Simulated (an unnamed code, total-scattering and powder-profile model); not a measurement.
**The PDF of ScSI**

Space group P4/nmm (no. 129, origin choice 1), a = 4.8304 Å, c = 6.8358 Å.

| site | atom | x | y | z |
| --- | --- | --- | --- | --- |
| 2a | I | 0 | 0 | 0 |
| 2c | Sc | 0 | 1/2 | 0.3258 |
| 2b | S | 1/2 | 1/2 | 1/2 |

The structure is made up (other elements in a known structure type) and was relaxed with DFT (PBE) in that symmetry; it need not be stable.

G(r) = 4πr[ρ(r) − ρ₀] is calculated in real space: each pair gives a Gaussian of variance (Ui + Uj)(1 − δ₂/r² + Qbroad²r²) and weight bi bj/⟨b⟩², damped by exp(−(Qdamp r)²/2) and cut at Qmax. Settings: neutron weights, Uiso I 0.0066, Sc 0.0102, S 0.0096 Å², Qmax 35 Å⁻¹, Qdamp 0.02 Å⁻¹, Qbroad 0.02 Å⁻¹, δ₂ 1 Å², r up to 10.0 Å.

Q: Where are the maxima of G(r), and which pairs make the first ones?

| maximum (Å) | G (Å⁻²) | heaviest pairs near it |
| --- | --- | --- |
| 2.69 | 1.0 | Sc–S 2.693 Å, 4 per Sc on average |
| 3.32 | 3.0 | I–Sc 3.285 Å, 4 per I on average; I–I 3.416 Å, 4 per I on average |
| 4.16 | 1.0 | Sc–Sc 4.164 Å, 4 per Sc on average |

Weights bi bj/⟨b⟩² an atom pair: I–I 0.60, I–Sc 1.40, I–S 0.32, Sc–Sc 3.26, Sc–S 0.76, S–S 0.17.

Maxima of clear prominence from the shortest distance on, r in Å (G in Å⁻²): 2.69 (1.0), 3.32 (3.0), 4.16 (1.0), 4.83 (2.2), 5.81 (2.9), 6.91 (0.8), 7.65 (1.2), 8.38 (2.2), 8.88 (1.4), 9.72 (3.3).

```text
 1.00  -0.47   1.20  -0.57   1.40  -0.66   1.60  -0.76
 1.80  -0.85   2.00  -0.94   2.20  -1.04   2.40  -0.95
 2.60   0.54   2.80   0.31   3.00  -1.01   3.20   1.64
 3.40   2.23   3.60  -1.13   3.80  -1.69   4.00  -0.40
 4.20   0.91   4.40  -1.34   4.60  -1.17   4.80   2.04
 5.00   0.22   5.20   0.04   5.40   0.20   5.60   2.09
 5.80   2.88   6.00   0.39   6.20  -1.91   6.40  -2.81
 6.60  -2.27   6.80   0.34   7.00   0.76   7.20  -0.40
 7.40  -1.57   7.60   0.96   7.80   0.32   8.00   0.04
 8.20  -0.10   8.40   2.13   8.60  -0.12   8.80   1.04
 9.00   0.47   9.20  -2.36   9.40  -1.98   9.60   1.78
 9.80   2.69  10.00  -0.41
```
(pairs of r in Å and G in Å⁻²)

Partial contributions at the maxima (each with its share of the baseline):

```
r (Å)   I-I  I-Sc   I-S  Sc-Sc  Sc-S   S-S
 2.70  -0.1  -0.4  -0.1   -0.5   2.1   0.0
 3.30   0.4   3.1   0.1   -0.6  -0.3   0.1
 4.20  -0.1  -0.6  -0.1    2.2  -0.3   0.0
 4.80   0.4  -0.7   0.9    1.7  -0.4   0.1
 5.80  -0.2   2.9   0.4   -0.1  -0.1  -0.1
 6.90   0.3   0.0  -0.2    1.2  -0.5   0.1
 7.60   1.1   0.4   0.4   -1.2   0.0   0.3
 8.40   0.4  -0.8   0.9    1.4   0.0   0.1
 8.90  -0.3   0.8  -0.3    1.0   0.3  -0.1
 9.70   0.5  -0.2  -0.3    2.7   0.4   0.1
```

Run time: 6.2 s on 4 threads of AMD EPYC 9B45 (Zen 5), shared host (unnamed code, cell relaxation, PBE, ScSI, 6 atoms, k-mesh 6×6×4, cutoff 420 eV).

[Logs are printed without paths, hosts, clocks, repeated set-up lines and the standing remarks that a program may print on its own settings, such as how far it seeks lower states.]

[A formula made up here can match a known compound.]
